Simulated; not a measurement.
# RuAl/GaN/RuAl: point defects in the barrier, part 4 of 7

Wanted: T(E) and conductance of RuAl/GaN/RuAl with and without defects. Both electrodes are RuAl B2(001) sqrt2 x sqrt2; the barrier is GaN rock salt(001) sqrt2 x sqrt2 (non-polar). In the first transport cell, after relaxation, the nearest pair of electrode and barrier is Ru–N at 2.16 Å, along the normal, at the lower face and Ru–N at 2.16 Å, along the normal, at the upper one. The defect repeats every 4.2 Å in its plane, so the defects form a dense ordered sheet. All share a net of side 4.243 Å, which strains the lower electrode by +0.0 % and the barrier by -0.6 %, against typed lattice constants near PBE's. The first steps treat the bulk electrodes alone.

PBE DFT, plane waves, PAW files (the session's first sound run).

So far, transmission at the Fermi level (a spin, zone mean): step 4 (T(E) of the junction, 76 atoms, inserted clean, spin none) 0.0752; step 5 (conductance, 76 atoms, inserted clean, spin none) 0.0449. Also channels of the lower lead: step 4 2.92; step 5 2.89.

The structure was built from a prototype and need not be the compound's stable phase.

**6. Relaxing the interfaces, 32 atoms, spin collinear, start atoms**

This step: PBE DFT, plane waves, PAW files.

System of this step: RuAl/GaN/RuAl with Mn on Ga in the middle. The cell holds 32 atoms: 8 Al, 8 Ru, 8 N, 7 Ga and 1 Mn. Cell: a = 4.243 Å, b = 4.243 Å, c = 35.873 Å, α = 90.0°, β = 90.0°, γ = 90.0°. Vacuum lies along c.

The lattice around the defect needs a relaxation of its own. A short slab in vacuum serves: only the barrier and the layers next to it are taken over, and later cells can add or drop layers in the barrier's middle. The dipole correction removes the field that unlike faces would set up across the vacuum.

input.yaml reads:

```yaml
crystal:
  lattice:
    - [4.243, 0.0, 0.0]
    - [0.0, 4.243, 0.0]
    - [0.0, 0.0, 35.8728164476]
  atoms:
    - { symbol: Al, position: [0.5, 0.0, 0.2230100893] }
    - { symbol: Al, position: [0.0, 0.5, 0.2230100893] }
    - { symbol: Ru, position: [0.0, 0.0, 0.2648220022] }
    - { symbol: Ru, position: [0.5, 0.5, 0.2648220022] }
    - { symbol: Al, position: [0.5, 0.0, 0.306633915] }
    - { symbol: Al, position: [0.0, 0.5, 0.306633915] }
    - { symbol: Ru, position: [0.0, 0.0, 0.3484458278] }
    - { symbol: Ru, position: [0.5, 0.5, 0.3484458278] }
    - { symbol: "N", position: [0.0, 0.0, 0.4103311276] }
    - { symbol: "N", position: [0.5, 0.5, 0.4103311276] }
    - { symbol: Ga, position: [0.5, 0.0, 0.4103311276] }
    - { symbol: Ga, position: [0.0, 0.5, 0.4103311276] }
    - { symbol: "N", position: [0.5, 0.0, 0.4701103759] }
    - { symbol: "N", position: [0.0, 0.5, 0.4701103759] }
    - { symbol: Ga, position: [0.0, 0.0, 0.4701103759] }
    - { symbol: Ga, position: [0.5, 0.5, 0.4701103759] }
    - { symbol: "N", position: [0.0, 0.0, 0.5298896241] }
    - { symbol: "N", position: [0.5, 0.5, 0.5298896241] }
    - { symbol: Mn, position: [0.5, 0.0, 0.5298896241], spin: 3.5 }
    - { symbol: Ga, position: [0.0, 0.5, 0.5298896241] }
    - { symbol: "N", position: [0.5, 0.0, 0.5896688724] }
    - { symbol: "N", position: [0.0, 0.5, 0.5896688724] }
    - { symbol: Ga, position: [0.0, 0.0, 0.5896688724] }
    - { symbol: Ga, position: [0.5, 0.5, 0.5896688724] }
    - { symbol: Ru, position: [0.5, 0.0, 0.6515541722] }
    - { symbol: Ru, position: [0.0, 0.5, 0.6515541722] }
    - { symbol: Al, position: [0.0, 0.0, 0.693366085] }
    - { symbol: Al, position: [0.5, 0.5, 0.693366085] }
    - { symbol: Ru, position: [0.5, 0.0, 0.7351779978] }
    - { symbol: Ru, position: [0.0, 0.5, 0.7351779978] }
    - { symbol: Al, position: [0.0, 0.0, 0.7769899107] }
    - { symbol: Al, position: [0.5, 0.5, 0.7769899107] }
magnetization:
  spin_polarized: true
kpoints:
  mp_grid: { grid: [6, 6, 1] }
scf:
  occupations: { method: fermi_dirac, width: 0.1 }
  max_iter: 150
hamiltonian:
  xc: pbe
efield:
  axis: 3
  dipole_correction: true
relax:
  f_tol: 0.04
  max_steps: 60
output:
  forces: true
```

The run is started by

```console
dft run input.yaml --threads 8 --pin off --max-ram 40960MiB --backend cuda --events-out ev --progress --plain --runs-dir out
```

Numbers of over 12 decimals in the logs are rounded to 6 here.

Output:

```text
[...]
Crystal: 32 atoms, lattice volume = 645.820 Å³
Basis set: ecut = 420 eV, 12511 PW (Γ), exchange–correlation on 60×60×480 points (8 copies of the dense FFT grid, shifted against one another)
Bands: 183, of which v1, the nominal top of the filled ones, is band 149 counted from 1 (148 counted from 0)
Symmetry: 8 space group operations
k-points: 10 of 36
[...]
Starting moments: Σ|m| = 3.5 μB on 1 of 32 sites
[...]
SCF iter   1: F=—  HF=-84804.623397 eV  |F-HF|=—  |Δ(HF+E_count)|=         —  Δρ=5.11e-2 (↑5.00e-2 ↓5.11e-2)  dr2=1.03e2  dr2_m=2.87e-1  M=3.871 μB ∫|m|=4.005 μB  β_m=1.00  ethr=3.10e-3  p=0.000 e·Å  D=8.36e-8 V/Å  ΔV_dip=-0.00 eV  dr2_dipole=1.57e-3  V_vac-E_F(+/−)=7.03/7.03 eV  ⟨swp⟩=8.5  Hψ=16035  notcnv=0  defer=89
[...]
spin=Collinear: LDOS preconditioning applied to the charge; magnetization (m = ρ↑ − ρ↓) channel mixes plain (no charge-response kernel on spin).
SCF iter   2: F=—  HF=-84787.402607 eV  |F-HF|=—  |Δ(HF+E_count)|=    1.72e1  Δρ=2.70e-2 (↑2.70e-2 ↓2.70e-2)  dr2=2.98e1  dr2_m=2.42e-3  M=3.796 μB ∫|m|=4.063 μB  β_m=0.43  ethr=3.10e-3  p=0.006 e·Å  D=1.78e-3 V/Å  ΔV_dip=-0.06 eV  dr2_dipole=6.55e-3  V_vac-E_F(+/−)=5.05/5.11 eV  ⟨swp⟩=3.2  Hψ=7255  notcnv=0  defer=188
density mixer auto → msr1: a metal under ldos (density of states about μ 1.23 of a free-electron gas's, 162 screened modes)
[...]
SCF 1 converged in 11 iterations: F = -84781.843752 eV  dr2 = 6.27e-6
[...]
relax step   1: F+E_penalty+E_count = -84781.84375176 eV  Δ(F+E_penalty+E_count) = +0.000e0 eV  max|allowed force component| = 1.281e0 eV/Å  Δτ_max = 0.0000 Å  (11 SCF iters, dr2 threshold 4.00e-5 eV, accepted)
[...]
relax step   2: F+E_penalty+E_count = -84782.69572627 eV  Δ(F+E_penalty+E_count) = -8.520e-1 eV  max|allowed force component| = 6.107e-1 eV/Å  Δτ_max = 0.1978 Å  (6 SCF iters, dr2 threshold 1.00e-4 eV, accepted)
[...]
relax step   3: F+E_penalty+E_count = -84782.95183487 eV  Δ(F+E_penalty+E_count) = -2.561e-1 eV  max|allowed force component| = 5.716e-1 eV/Å  Δτ_max = 0.1553 Å  (8 SCF iters, dr2 threshold 2.33e-5 eV, accepted)
[...]
relax step   4: F+E_penalty+E_count = -84783.03703913 eV  Δ(F+E_penalty+E_count) = -8.520e-2 eV  max|allowed force component| = 4.257e-1 eV/Å  Δτ_max = 0.0550 Å  (6 SCF iters, dr2 threshold 7.43e-5 eV, accepted)
[...]
relax step   5: F+E_penalty+E_count = -84783.09663492 eV  Δ(F+E_penalty+E_count) = -5.960e-2 eV  max|allowed force component| = 2.084e-1 eV/Å  Δτ_max = 0.0880 Å  (6 SCF iters, dr2 threshold 1.00e-4 eV, accepted)
[...]
relax step   6: F+E_penalty+E_count = -84783.11484399 eV  Δ(F+E_penalty+E_count) = -1.821e-2 eV  max|allowed force component| = 2.360e-1 eV/Å  Δτ_max = 0.0657 Å  (6 SCF iters, dr2 threshold 1.04e-5 eV, accepted)
[...]
relax step   7: F+E_penalty+E_count = -84783.12517355 eV  Δ(F+E_penalty+E_count) = -1.033e-2 eV  max|allowed force component| = 5.188e-1 eV/Å  Δτ_max = 0.1951 Å  (7 SCF iters, dr2 threshold 1.34e-5 eV, accepted)
[...]
relax step   8: F+E_penalty+E_count = -84783.14438984 eV  Δ(F+E_penalty+E_count) = -1.922e-2 eV  max|allowed force component| = 1.242e-1 eV/Å  Δτ_max = 0.0693 Å  (6 SCF iters, dr2 threshold 1.00e-4 eV, accepted)
[...]
relax step   9: F+E_penalty+E_count = -84783.14777218 eV  Δ(F+E_penalty+E_count) = -3.382e-3 eV  max|allowed force component| = 2.752e-2 eV/Å  Δτ_max = 0.0258 Å  (10 SCF iters, accepted)
[...]
Levels:          The Fermi level and band energies are counted from a zero that moves with the ramp; work functions are not
[...]
--- Forces (eV/Å), atoms counted from 1 ---
  atom   1  Al    -0.00000000     0.00000000     0.00091042
  atom   2  Al    -0.00000000     0.00000000    -0.00700024
  atom   3  Ru     0.00000000     0.00000000     0.00137286
  atom   4  Ru     0.00000000     0.00000000     0.00137286
  atom   5  Al    -0.00000000     0.00000000    -0.00661870
  atom   6  Al     0.00000000     0.00000000    -0.01096542
  atom   7  Ru     0.00000000     0.00000000     0.01018274
  atom   8  Ru     0.00000000     0.00000000     0.01018274
  atom   9  N     -0.00000000     0.00000000     0.01014590
  atom  10  N     -0.00000000     0.00000000     0.01014590
  atom  11  Ga    -0.00000000     0.00000000    -0.00835514
  atom  12  Ga    -0.00000000     0.00000000    -0.02316963
  atom  13  N      0.00000000     0.00000000     0.01380553
  atom  14  N      0.00000000     0.00000000     0.02751681
  atom  15  Ga    -0.00000000     0.00000000    -0.01218189
  atom  16  Ga    -0.00000000     0.00000000    -0.01218189
  atom  17  N      0.00000000     0.00000000     0.01333210
  atom  18  N     -0.00000000     0.00000000     0.01333210
  atom  19  Mn    -0.00000000     0.00000000    -0.01399645
  atom  20  Ga    -0.00000000     0.00000000    -0.02102328
  atom  21  N      0.00000000     0.00000000    -0.00144356
  atom  22  N     -0.00000000     0.00000000     0.00440633
  atom  23  Ga     0.00000000     0.00000000    -0.00165212
  atom  24  Ga     0.00000000     0.00000000    -0.00165212
  atom  25  Ru    -0.00000000     0.00000000     0.00609203
  atom  26  Ru    -0.00000000     0.00000000    -0.00065541
  atom  27  Al    -0.00000000     0.00000000    -0.00374351
  atom  28  Al     0.00000000     0.00000000    -0.00374351
  atom  29  Ru    -0.00000000     0.00000000     0.00765115
  atom  30  Ru     0.00000000     0.00000000    -0.00136004
  atom  31  Al     0.00000000     0.00000000    -0.00036176
  atom  32  Al    -0.00000000     0.00000000    -0.00036176
  max |Σ_I F_I| component: 1.70e-5 eV/Å
--- Relaxed structure (9 steps of the walk, 9 accepted, 0 SCFs on fresh bases) ---
  F+E_penalty+E_count = -84783.14777218 eV   max|allowed force component| = 2.752e-2 eV/Å
  atoms:
    - { symbol: Al, position: [0.5, 0.0, 0.231284] }
    - { symbol: Al, position: [0, 0.5, 0.231495] }
    - { symbol: Ru, position: [0, 0.0, 0.266322] }
    - { symbol: Ru, position: [0.5, 0.5, 0.266322] }
    - { symbol: Al, position: [0.5, 0.0, 0.309163] }
    - { symbol: Al, position: [0, 0.5, 0.309930] }
    - { symbol: Ru, position: [0, 0.0, 0.350724] }
    - { symbol: Ru, position: [0.5, 0.5, 0.350724] }
    - { symbol: N, position: [0, 0.0, 0.412042] }
    - { symbol: N, position: [0.5, 0.5, 0.412042] }
    - { symbol: Ga, position: [0.5, 0.0, 0.397981] }
    - { symbol: Ga, position: [0, 0.5, 0.410312] }
    - { symbol: N, position: [0.5, 0.0, 0.476203] }
    - { symbol: N, position: [0, 0.5, 0.470496] }
    - { symbol: Ga, position: [0, 0.0, 0.470842] }
    - { symbol: Ga, position: [0.5, 0.5, 0.470842] }
    - { symbol: N, position: [0, 0.0, 0.530899] }
    - { symbol: N, position: [0.5, 0.5, 0.530899] }
    - { symbol: Mn, position: [0.5, 0.0, 0.531112] }
    - { symbol: Ga, position: [0, 0.5, 0.530693] }
    - { symbol: N, position: [0.5, 0.0, 0.587202] }
    - { symbol: N, position: [0, 0.5, 0.588557] }
    - { symbol: Ga, position: [0, 0.0, 0.594452] }
    - { symbol: Ga, position: [0.5, 0.5, 0.594452] }
    - { symbol: Ru, position: [0.5, 0.0, 0.647566] }
    - { symbol: Ru, position: [0, 0.5, 0.648571] }
    - { symbol: Al, position: [0, 0.0, 0.689336] }
    - { symbol: Al, position: [0.5, 0.5, 0.689336] }
    - { symbol: Ru, position: [0.5, 0.0, 0.732376] }
    - { symbol: Ru, position: [0, 0.5, 0.732863] }
    - { symbol: Al, position: [0, 0.0, 0.767480] }
    - { symbol: Al, position: [0.5, 0.5, 0.767480] }
```

Elapsed: 16 s, on 1 × NVIDIA GB200 with 8 threads of Arm Neoverse V2, shared host; peak memory 1.6 GiB; 66 s of CPU time.

The steps of the relaxation:

| step | energy less that of the first step (eV) | largest force component (eV/Å) |
| --- | --- | --- |
| 1 | 0.0000 | 1.2809 |
| 2 | -0.8520 | 0.6107 |
| 3 | -1.1081 | 0.5716 |
| 4 | -1.1933 | 0.4257 |
| 5 | -1.2529 | 0.2084 |
| 6 | -1.2711 | 0.2360 |
| 7 | -1.2814 | 0.5188 |
| 8 | -1.3006 | 0.1242 |
| 9 | -1.3040 | 0.0275 |

Forces are held to the 8 operations that the run works with; a distortion that breaks them can't arise in this run.

The atoms that moved most (Å):

| atom | dx | dy | dz | length |
| --- | --- | --- | --- | --- |
| Ga11 | 0.000 | 0.000 | -0.443 | 0.443 |
| Al32 | 0.000 | 0.000 | -0.341 | 0.341 |
| Al31 | 0.000 | 0.000 | -0.341 | 0.341 |
| Al2 | 0.000 | 0.000 | 0.304 | 0.304 |
| Al1 | 0.000 | 0.000 | 0.297 | 0.297 |
| N13 | 0.000 | 0.000 | 0.219 | 0.219 |
| Ga23 | 0.000 | 0.000 | 0.172 | 0.172 |
| Ga24 | 0.000 | 0.000 | 0.172 | 0.172 |

Numbers from this step:

| Item | Value |
| --- | --- |
| free energy | -84783.1478 eV |
| Fermi energy | 7.438 eV |
| magnetization | 2.951 μB |
| absolute magnetization | 3.928 μB |
| work function, upper face | 3.145 eV |
| dipole moment | 0.001701 e·Å |
| dipole field | 4.77e-4 V/Å |

The largest force component on a free atom ends at 0.028 eV/Å. The work functions of the outer faces are 3.16 and 3.14 eV.

(Part 4 of 7 ends here.)

[Logs are printed without paths, hosts, clocks, repeated set-up lines and the standing remarks that a program may print on its own settings, such as how far it seeks lower states.]

[Hosts, paths, dates, database ids (printed as entryN), source tags and the programs' standing remarks are cut or masked in the printed files.]
